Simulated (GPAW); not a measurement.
# PtSeS (1T monolayer): G0W0 on several meshes in GPAW

Wanted: mesh dependence and cost of G0W0 for PtSeS (1T monolayer).

Program: GPAW 26.7.0. Level of theory: LDA and many-body steps on it, plane waves. Results are calculated unless marked as measured.

### Step 1. The starting structure

The cell holds 3 atoms: 1 Pt, 1 S and 1 Se. Cell: a = 3.585 Å, b = 3.585 Å, c = 13.600 Å, α = 90.0°, β = 90.0°, γ = 120.0°. It derives from PtSeS. Vacuum lies along c.

As a file:

```xyz
3
Lattice="3.5848 0.0000 0.0000 -1.7924 3.1045 0.0000 0.0000 0.0000 13.6000" Properties=species:S:1:pos:R:3
Pt    0.0000    0.0000    6.8452
S     0.0000    2.0697    8.0327
Se    1.7924    1.0348    5.5221
```

The structure was relaxed with LDA. The runs that relaxed it are not among those shown. Spin-orbit coupling is left out unless a step names it.

### Step 2. Empty states on the mesh, 12×12×1 mesh, 255 bands

This step: GPAW 26.7.0; DFT, LDA, plane waves, PAW.

The sums over transitions need many empty states on a uniform mesh; this step solves for them.

Input file run.py:

```python
import json
import numpy as np
from gpaw.mpi import world
from gpaw import GPAW

calc = GPAW('gs.gpw').fixed_density(kpts={'size': (12, 12, 1), 'gamma': True},
    parallel={'domain': 1, 'band': 1},
    txt='nscf.txt')
calc.diagonalize_full_hamiltonian(nbands=255)
calc.write('full.gpw', mode='all')
res = {}
kpts = calc.get_ibz_k_points()
res['kpts'] = kpts
res['eigenvalues'] = [calc.get_eigenvalues(kpt=k) for k in range(len(kpts))]
res['n_electrons'] = calc.get_number_of_electrons()

if world.rank == 0:
    with open('result.json', 'w') as f:
        json.dump(res, f, default=lambda x: x.tolist())
```

Launch:

```bash
$ mpirun -n 8 gpaw python run.py
```

Numbers of over 12 decimals in the logs are rounded to 6 here.

The log of the run:

```text
Diagonalizing LCAO Hamiltonian
Converting LCAO to pw mode
convergence criteria:
- Maximum integral of absolute [eigenst]ate change: 4e-08 eV^2 / valence electron
maximum number of iterations: 100

SCF iterations
|iter     |     time |      energy | eigst |  dens |
|iter:   1|  |             | +0.75 |       |
|iter:   2|  |             | -0.46 |       |
|iter:   3|  |             | -1.60 |       |
[...]
|iter:  10|  |             | -6.60 |       |
|iter:  11|  |             | -7.12 |       |
|iter:  12|  |             | -7.55c|       |
SCF steps: 12
  __  _  _
 | _ |_)|_||  |
 |__||  | ||/\| - 26.7.0

Input parameters:
  mode=PW(ecut=450.000000),
  convergence={'density': 1e-06, 'bands': -3},
  gpts=array([18, 18, 70]),
  kpts=MonkhorstPack(size=(12, 12, 1), gamma=True),
  maxiter=100,
  nbands=21,
  occupations=Occupations(name='fermi-dirac', width=0.001, fixmagmom=False),
  parallel={'domain': 1, 'band': 1},
  xc=XC(name='LDA')
Matrix size: 3299x3299
# Writing to full.gpw (mode='all')
  [... matrices ...]

timing:  # [seconds]
  Total: 204.962  # ━━━━━━━━━━━━━━━━━━━━━━━━━━━━━━━━━━━━━━━━━━━━━━━━━━━━━━━━━
```

Elapsed: 3.7 min, on 8 MPI ranks of Arm Neoverse V1, shared host; peak memory 7.9 GiB.

Numbers from this step:

* gap: 1.522 eV
* k of the valence top: 0.3333, -0.1667, 0
* k of the conduction bottom: 0.25, 0, 0
* least direct gap: 1.702 eV
* k points computed: 19
* lowest point of the top converged band, above the valence top: 76.7539 eV

On this mesh the gap is 1.522 eV.

### Step 3. 12×12×1

G0W0 replaces the xc potential by the self-energy, built once from these orbitals. Only a window of levels is corrected, while the sums run over the empty bands that the input names.

This step: G0W0 on LDA, plane waves, PAW.

Input file run.py:

```python
import json
import numpy as np
from gpaw.mpi import world
from gpaw.response.g0w0 import G0W0

gw = G0W0('full.gpw',
    filename='gw',
    kpts=[0, 4, 5, 6],
    bands=(12, 16),
    ecut=48,
    nbands=114,
    truncation='2D',
    integrate_gamma='sphere',
    q0_correction=True,
    frequencies={'type': 'nonlinear', 'domega0': 0.15, 'omega2': 15.0},
    eta=0.1,
    nblocksmax=True)
gw.calculate()
res = {mode: {k: v for k, v in r.items() if k != 'sigma_eskwn'}
       for mode, r in gw.all_results.items()}

if world.rank == 0:
    with open('result.json', 'w') as f:
        json.dump(res, f, default=lambda x: x.tolist())
```

Launch:

```bash
$ mpirun -n 8 gpaw python run.py
```

The log of the run:

```text
Using integrator: PointIntegrator
NonLinearFrequencyDescriptor(from 0.000 to 99.497 eV, 178 points)
Nonperiodic BCs:  [False False  True]
Using integrator: PointIntegrator
NonLinearFrequencyDescriptor(from 0.000 to 99.497 eV, 178 points)
Nonperiodic BCs:  [False False  True]
Applying analytical 2D correction to W:
    Evaluating Gamma point contribution to W on a 13x13x1 grid
  ___  _ _ _
 |   || | | |
 | | || | | |
 |__ ||_____|
 |___|

BZ k-points: Symmetries present (total): 6

  [... matrices ...]
144 k-points: 12 x 12 x 1 Monkhorst-Pack grid + [1/24,1/24,0.000000]
19 k-points in the irreducible part of the Brillouin zone
       k-points in crystal coordinates                weights
   0:    -0.00000000   -0.00000000    0.00000000          1/144
   1:     0.08333333   -0.00000000    0.00000000          6/144
   2:     0.16666667   -0.08333333    0.00000000          6/144
   3:     0.16666667   -0.00000000    0.00000000          6/144
   4:     0.25000000   -0.08333333    0.00000000         12/144
   5:     0.25000000   -0.00000000    0.00000000          6/144
   6:     0.33333333   -0.16666667    0.00000000          6/144
   7:     0.33333333   -0.08333333    0.00000000         12/144
   8:     0.33333333   -0.00000000    0.00000000          6/144
   9:     0.33333333    0.33333333    0.00000000          2/144
          ...
  18:     0.50000000    0.50000000    0.00000000          3/144

Distributing spins, k-points and bands (1 x 4 x 4) over 1 process
Number of blocks: 8

Quasi particle states:
k-points (IBZ indices): [0, 4, 5, 6]
Band range: (12, 16)
  [... matrices ...]
Computational parameters:
Plane wave cut-off: 48 eV
Number of bands: 114
Coulomb cutoff: 2D
Broadening: 0.1 eV

fxc modes: GW
Kernel: RPA
Using full-frequency real axis integration
Summing all q:

Calculating screened Coulomb potential
2D Coulomb truncation
NonLinearFrequencyDescriptor(from 0.000 to 99.497 eV, 178 points)
Removing empty qpoint cache files...

Calculating chi0 body with:
    Ground state adapter containing:
    Number of spins: 1
    Number of kpoints: 144
    Number of irreducible kpoints: 19
    Number of completely occupied states: 14
    Number of partially occupied states: 14
    Occupied states memory: 4.844970703125 M / cpu

    Linear response parametrization:
    q_c: [-2.0816681711721685e-17, -2.0816681711721685e-17, 0.0]
    Number of frequency points: 178
    Planewave cutoff: 48.0
    Number of bands: 114
    Number of planewaves: 111
    Broadening (eta): 0.1
    comm.size: 8
    kncomm.size: 1
    blockcomm.size: 8

    Memory estimate of potentially large arrays:
        chi0_wGG: 4.183079 M / cpu
Integrating chi0 body.

Symmetries of q_c:
    Direct symmetries (Uq -> q): 6
    Indirect symmetries (TUq -> q): 6
In total 12 allowed symmetries.

  [... matrices ...]
19 groups of equivalent kpoints. 86.805556% reduction.

Integral kind: spectral function
Integrating chi0 head and wings.

Symmetries of q_c:
    Direct symmetries (Uq -> q): 6
    Indirect symmetries (TUq -> q): 6
In total 12 allowed symmetries.

  [... matrices ...]
19 groups of equivalent kpoints. 86.805556% reduction.

Integral kind: spectral function wings

Calculating chi0 body with:
    Ground state adapter containing:
    Number of spins: 1
    Number of kpoints: 144
    Number of irreducible kpoints: 19
    Number of completely occupied states: 14
    Number of partially occupied states: 14
[... the further q-points ...]

Results:
f:      Occupation numbers
eps:     KS-eigenvalues [eV]
vxc:     KS vxc [eV]
exx:     Exact exchange [eV]
sigma:   Self-energies [eV]
dsigma:  Self-energy derivatives
Z:       Renormalization factors
qp:      QP-energies [eV]

k-point 0 (0): (-0.000, -0.000, 0.000)                GW
band       f     eps     vxc     exx   sigma  dsigma       Z      qp
                                                                   GW
  12   1.000  -1.369 -16.710 -18.153   1.607  -0.383   0.723  -1.250
  13   1.000  -1.369 -16.710 -18.153   1.607  -0.383   0.723  -1.250
  14   0.000   1.989 -21.179 -17.096  -2.022  -0.170   0.855   3.750
  15   0.000   1.989 -21.179 -17.097  -2.022  -0.170   0.855   3.750

k-point 1 (4): (0.250, -0.083, 0.000)                GW
band       f     eps     vxc     exx   sigma  dsigma       Z      qp
                                                                   GW
  12   1.000  -1.578 -19.305 -21.592   2.480  -0.379   0.725  -1.438
  13   1.000  -1.261 -17.954 -20.127   2.279  -0.390   0.719  -1.185
[...]
k-point 2 (5): (0.250, -0.000, 0.000)                GW
band       f     eps     vxc     exx   sigma  dsigma       Z      qp
                                                                   GW
[...]
k-point 3 (6): (0.333, -0.167, 0.000)                GW
band       f     eps     vxc     exx   sigma  dsigma       Z      qp
                                                                   GW
[...]
13   1.000  -1.247 -18.112 -20.259   2.266  -0.384   0.722  -1.161
  14   0.000   0.605 -19.047 -15.375  -2.024  -0.349   0.741   1.827
  15   0.000   0.784 -20.120 -16.248  -2.120  -0.357   0.737   2.075
```

Run time: 8.9 min. Hardware: 8 MPI ranks; peak memory 4.1 GiB.

Numbers from this step:

```
G0W0 gap on the mesh                         : 2.660 eV
least direct G0W0 gap on the computed points : 2.874 eV
Z at the valence top                         : 0.7224
Z at the conduction bottom                   : 0.7505
starting gap on the mesh                     : 1.522 eV
k of the valence top                         : 0.3333, -0.1667, 0
k of the conduction bottom                   : 0.25, 0, 0
```

The gap on the mesh goes from 1.52 eV to 2.66 eV, a correction of +1.14 eV.

### Step 4. Empty states on the mesh, 6×6×1 mesh, 124 bands

This step: DFT, LDA, plane waves, PAW.

Input file run.py:

```python
import json
import numpy as np
from gpaw.mpi import world
from gpaw import GPAW

calc = GPAW('gs.gpw').fixed_density(kpts={'size': (6, 6, 1), 'gamma': True},
    nbands=144,
    convergence={'bands': 124},
    update_fermi_level=True,
    txt='nscf.txt')
calc.write('full.gpw', mode='all')
res = {}
kpts = calc.get_ibz_k_points()
res['kpts'] = kpts
res['eigenvalues'] = [calc.get_eigenvalues(kpt=k) for k in range(len(kpts))]
res['n_electrons'] = calc.get_number_of_electrons()

if world.rank == 0:
    with open('result.json', 'w') as f:
        json.dump(res, f, default=lambda x: x.tolist())
```

Launch:

```bash
$ mpirun -n 8 gpaw python run.py
```

The log of the run:

```text
Diagonalizing LCAO Hamiltonian
Converting LCAO to pw mode
convergence criteria:
- Maximum integral of absolute [eigenst]ate change: 4e-08 eV^2 / valence electron
maximum number of iterations: 100

SCF iterations
|iter     |     time |      energy | eigst |  dens |
|iter:   1|  |             | +4.02 |       |
|iter:   2|  |             | +2.77 |       |
|iter:   3|  |             | +1.64 |       |
[...]
|iter:  14|  |             | -6.51 |       |
|iter:  15|  |             | -7.00 |       |
|iter:  16|  |             | -7.40c|       |
SCF steps: 16
  __  _  _
 | _ |_)|_||  |
 |__||  | ||/\| - 26.7.0

Input parameters:
  mode=PW(ecut=450.000000),
  convergence={'bands': 124},
  gpts=array([18, 18, 70]),
  kpts=MonkhorstPack(size=(6, 6, 1), gamma=True),
  maxiter=100,
  nbands=144,
  occupations=Occupations(name='fermi-dirac', width=0.001, fixmagmom=False),
  parallel={},
  xc=XC(name='LDA')
# Writing to full.gpw (mode='all')
  [... matrices ...]

timing:  # [seconds]
  Total: 0.088  # ━━━━━━━━━━━━━━━━━━━━━━━━━━━━━━━━━━━━━━━━━━━━━━━━━━━━━━━━━━━
```

It took 66 s on 8 MPI ranks; peak memory 1.4 GiB.

This step gave:

```yaml
gap: 1.683 eV
k_of_the_valence_top: 0.3333, -0.1667, 0
k_of_the_conduction_bottom: 0.3333, 0.3333, 0
least_direct_gap: 1.844 eV
k_points_computed: 7
lowest_point_of_the_top_converged_band_above_the_valence_top: 45.48 eV
```

On this mesh the gap is 1.683 eV.

### Step 5. 6×6×1

This step: G0W0 on LDA, plane waves, PAW.

Input file run.py:

```python
import json
import numpy as np
from gpaw.mpi import world
from gpaw.response.g0w0 import G0W0

gw = G0W0('full.gpw',
    filename='gw',
    kpts=[0, 1, 2, 4],
    bands=(12, 16),
    ecut=48,
    nbands=114,
    truncation='2D',
    integrate_gamma='sphere',
    q0_correction=True,
    frequencies={'type': 'nonlinear', 'domega0': 0.15, 'omega2': 15.0},
    eta=0.1,
    nblocksmax=True)
gw.calculate()
res = {mode: {k: v for k, v in r.items() if k != 'sigma_eskwn'}
       for mode, r in gw.all_results.items()}

if world.rank == 0:
    with open('result.json', 'w') as f:
        json.dump(res, f, default=lambda x: x.tolist())
```

Launch:

```bash
$ mpirun -n 8 gpaw python run.py
```

The log of the run:

```text
Using integrator: PointIntegrator
NonLinearFrequencyDescriptor(from 0.000 to 99.497 eV, 178 points)
Nonperiodic BCs:  [False False  True]
Using integrator: PointIntegrator
NonLinearFrequencyDescriptor(from 0.000 to 99.497 eV, 178 points)
Nonperiodic BCs:  [False False  True]
Applying analytical 2D correction to W:
    Evaluating Gamma point contribution to W on a 23x23x1 grid
  ___  _ _ _
 |   || | | |
 | | || | | |
 |__ ||_____|
 |___|

BZ k-points: Symmetries present (total): 6

  [... matrices ...]
36 k-points: 6 x 6 x 1 Monkhorst-Pack grid + [1/12,1/12,0.000000]
7 k-points in the irreducible part of the Brillouin zone
       k-points in crystal coordinates                weights
   0:     0.00000000    0.00000000    0.00000000          1/36
   1:     0.16666667    0.00000000    0.00000000          6/36
   2:     0.33333333   -0.16666667    0.00000000          6/36
   3:     0.33333333    0.00000000    0.00000000          6/36
   4:     0.33333333    0.33333333    0.00000000          2/36
   5:     0.50000000    0.33333333    0.00000000         12/36
   6:     0.50000000    0.50000000    0.00000000          3/36

Distributing spins, k-points and bands (1 x 4 x 4) over 1 process
Number of blocks: 8

Quasi particle states:
k-points (IBZ indices): [0, 1, 2, 4]
Band range: (12, 16)
  [... matrices ...]
Computational parameters:
Plane wave cut-off: 48 eV
Number of bands: 114
Coulomb cutoff: 2D
Broadening: 0.1 eV

fxc modes: GW
Kernel: RPA
Using full-frequency real axis integration
Summing all q:

Calculating screened Coulomb potential
2D Coulomb truncation
NonLinearFrequencyDescriptor(from 0.000 to 99.497 eV, 178 points)
Removing empty qpoint cache files...

Calculating chi0 body with:
    Ground state adapter containing:
    Number of spins: 1
    Number of kpoints: 36
[...]
Indirect symmetries (TUq -> q): 6
In total 12 allowed symmetries.

  [... matrices ...]
7 groups of equivalent kpoints. 80.555556% reduction.

Integral kind: spectral function
Integrating chi0 head and wings.

Symmetries of q_c:
    Direct symmetries (Uq -> q): 6
    Indirect symmetries (TUq -> q): 6
In total 12 allowed symmetries.

  [... matrices ...]
7 groups of equivalent kpoints. 80.555556% reduction.

Integral kind: spectral function wings

Calculating chi0 body with:
    Ground state adapter containing:
    Number of spins: 1
    Number of kpoints: 36
    Number of irreducible kpoints: 7
    Number of completely occupied states: 14
    Number of partially occupied states: 14
[... the further q-points ...]

Results:
f:      Occupation numbers
eps:     KS-eigenvalues [eV]
vxc:     KS vxc [eV]
exx:     Exact exchange [eV]
sigma:   Self-energies [eV]
dsigma:  Self-energy derivatives
Z:       Renormalization factors
qp:      QP-energies [eV]

k-point 0 (0): (0.000, 0.000, 0.000)                GW
band       f     eps     vxc     exx   sigma  dsigma       Z      qp
                                                                   GW
  12   1.000  -1.369 -16.710 -18.159   1.532  -0.377   0.726  -1.309
  13   1.000  -1.369 -16.710 -18.159   1.532  -0.377   0.726  -1.309
  14   0.000   1.989 -21.179 -17.073  -2.085  -0.303   0.767   3.540
[...]
k-point 1 (1): (0.167, 0.000, 0.000)                GW
band       f     eps     vxc     exx   sigma  dsigma       Z      qp
                                                                   GW
[...]
k-point 2 (2): (0.333, -0.167, 0.000)                GW
band       f     eps     vxc     exx   sigma  dsigma       Z      qp
                                                                   GW
[...]
k-point 3 (4): (0.333, 0.333, 0.000)                GW
band       f     eps     vxc     exx   sigma  dsigma       Z      qp
                                                                   GW
[...]
14   0.000   0.436 -19.706 -15.912  -2.069  -0.370   0.730   1.695
  15   0.000   0.953 -20.101 -16.036  -2.249  -0.390   0.719   2.259
```

The job ended after 57 s (8 MPI ranks; peak memory 2.9 GiB; 6.5 min of CPU time).

This step gave:

```
G0W0 gap on the mesh                         : 2.911 eV
least direct G0W0 gap on the computed points : 3.057 eV
Z at the valence top                         : 0.7210
Z at the conduction bottom                   : 0.7297
starting gap on the mesh                     : 1.683 eV
k of the valence top                         : 0.3333, -0.1667, 0
k of the conduction bottom                   : 0.3333, 0.3333, 0
```

Against G0W0 in GPAW (12×12×1 mesh, 114 bands, screening to 48 eV, full frequency, Hilbert transform), the gap moves by +0.251 eV.

### Step 6. Side by side

Times are wall times on 8 MPI ranks of Arm Neoverse V1, shared host, good to a factor of about two.

| run | mesh | bands | screening cutoff (eV) | DFT gap (eV) | gap on the mesh (eV) | direct (eV) | time |
| --- | --- | --- | --- | --- | --- | --- | --- |
| 12×12×1 | 12×12×1 | 114 | 48 | 1.522 | 2.660 | 2.874 | 8.9 min |
| 6×6×1 | 6×6×1 | 114 | 48 | 1.683 | 2.911 | 3.057 | 57 s |

### Step 7. Results

```
12×12×1      : 2.660 eV
6×6×1        : 2.911 eV
known limits : not at the basis limit; no spin polarisation; d states lean on the start; no spin-orbit coupling
```

In words: 6×6×1: +0.251 eV against 12×12×1, +0.161 eV of it in the start. Bands and cutoff are finite, so the gap is not at the basis limit. The miss can reach some tenths of an eV and take either sign; the mesh is an error of its own. These stock PAW sets were not made for GW; the filled d or f shell of Se lies in the frozen core, which bears on start and correction. The runs have no spin polarisation. For a closed low-spin shell that is the natural state; where a d or f shell is open it is a constraint, and the gap is then not the crystal's own. With d states at the gap, one-shot GW leans hard on its start. The many-body steps are scalar-relativistic: spin-orbit coupling is not in them.

[Paths, hosts, dates, memory and timing lines, banners, echoed tables and standing remarks are left out of the program output.]

[Logs are printed without paths, hosts, clocks, repeated set-up lines and the standing remarks that a program may print on its own settings, such as how far it seeks lower states.]

[Runs of the session that timed out or met a known fault of the program may be left out.]

[Hosts, paths, dates, database ids (printed as entryN), source tags and the programs' standing remarks are cut or masked in the printed files.]
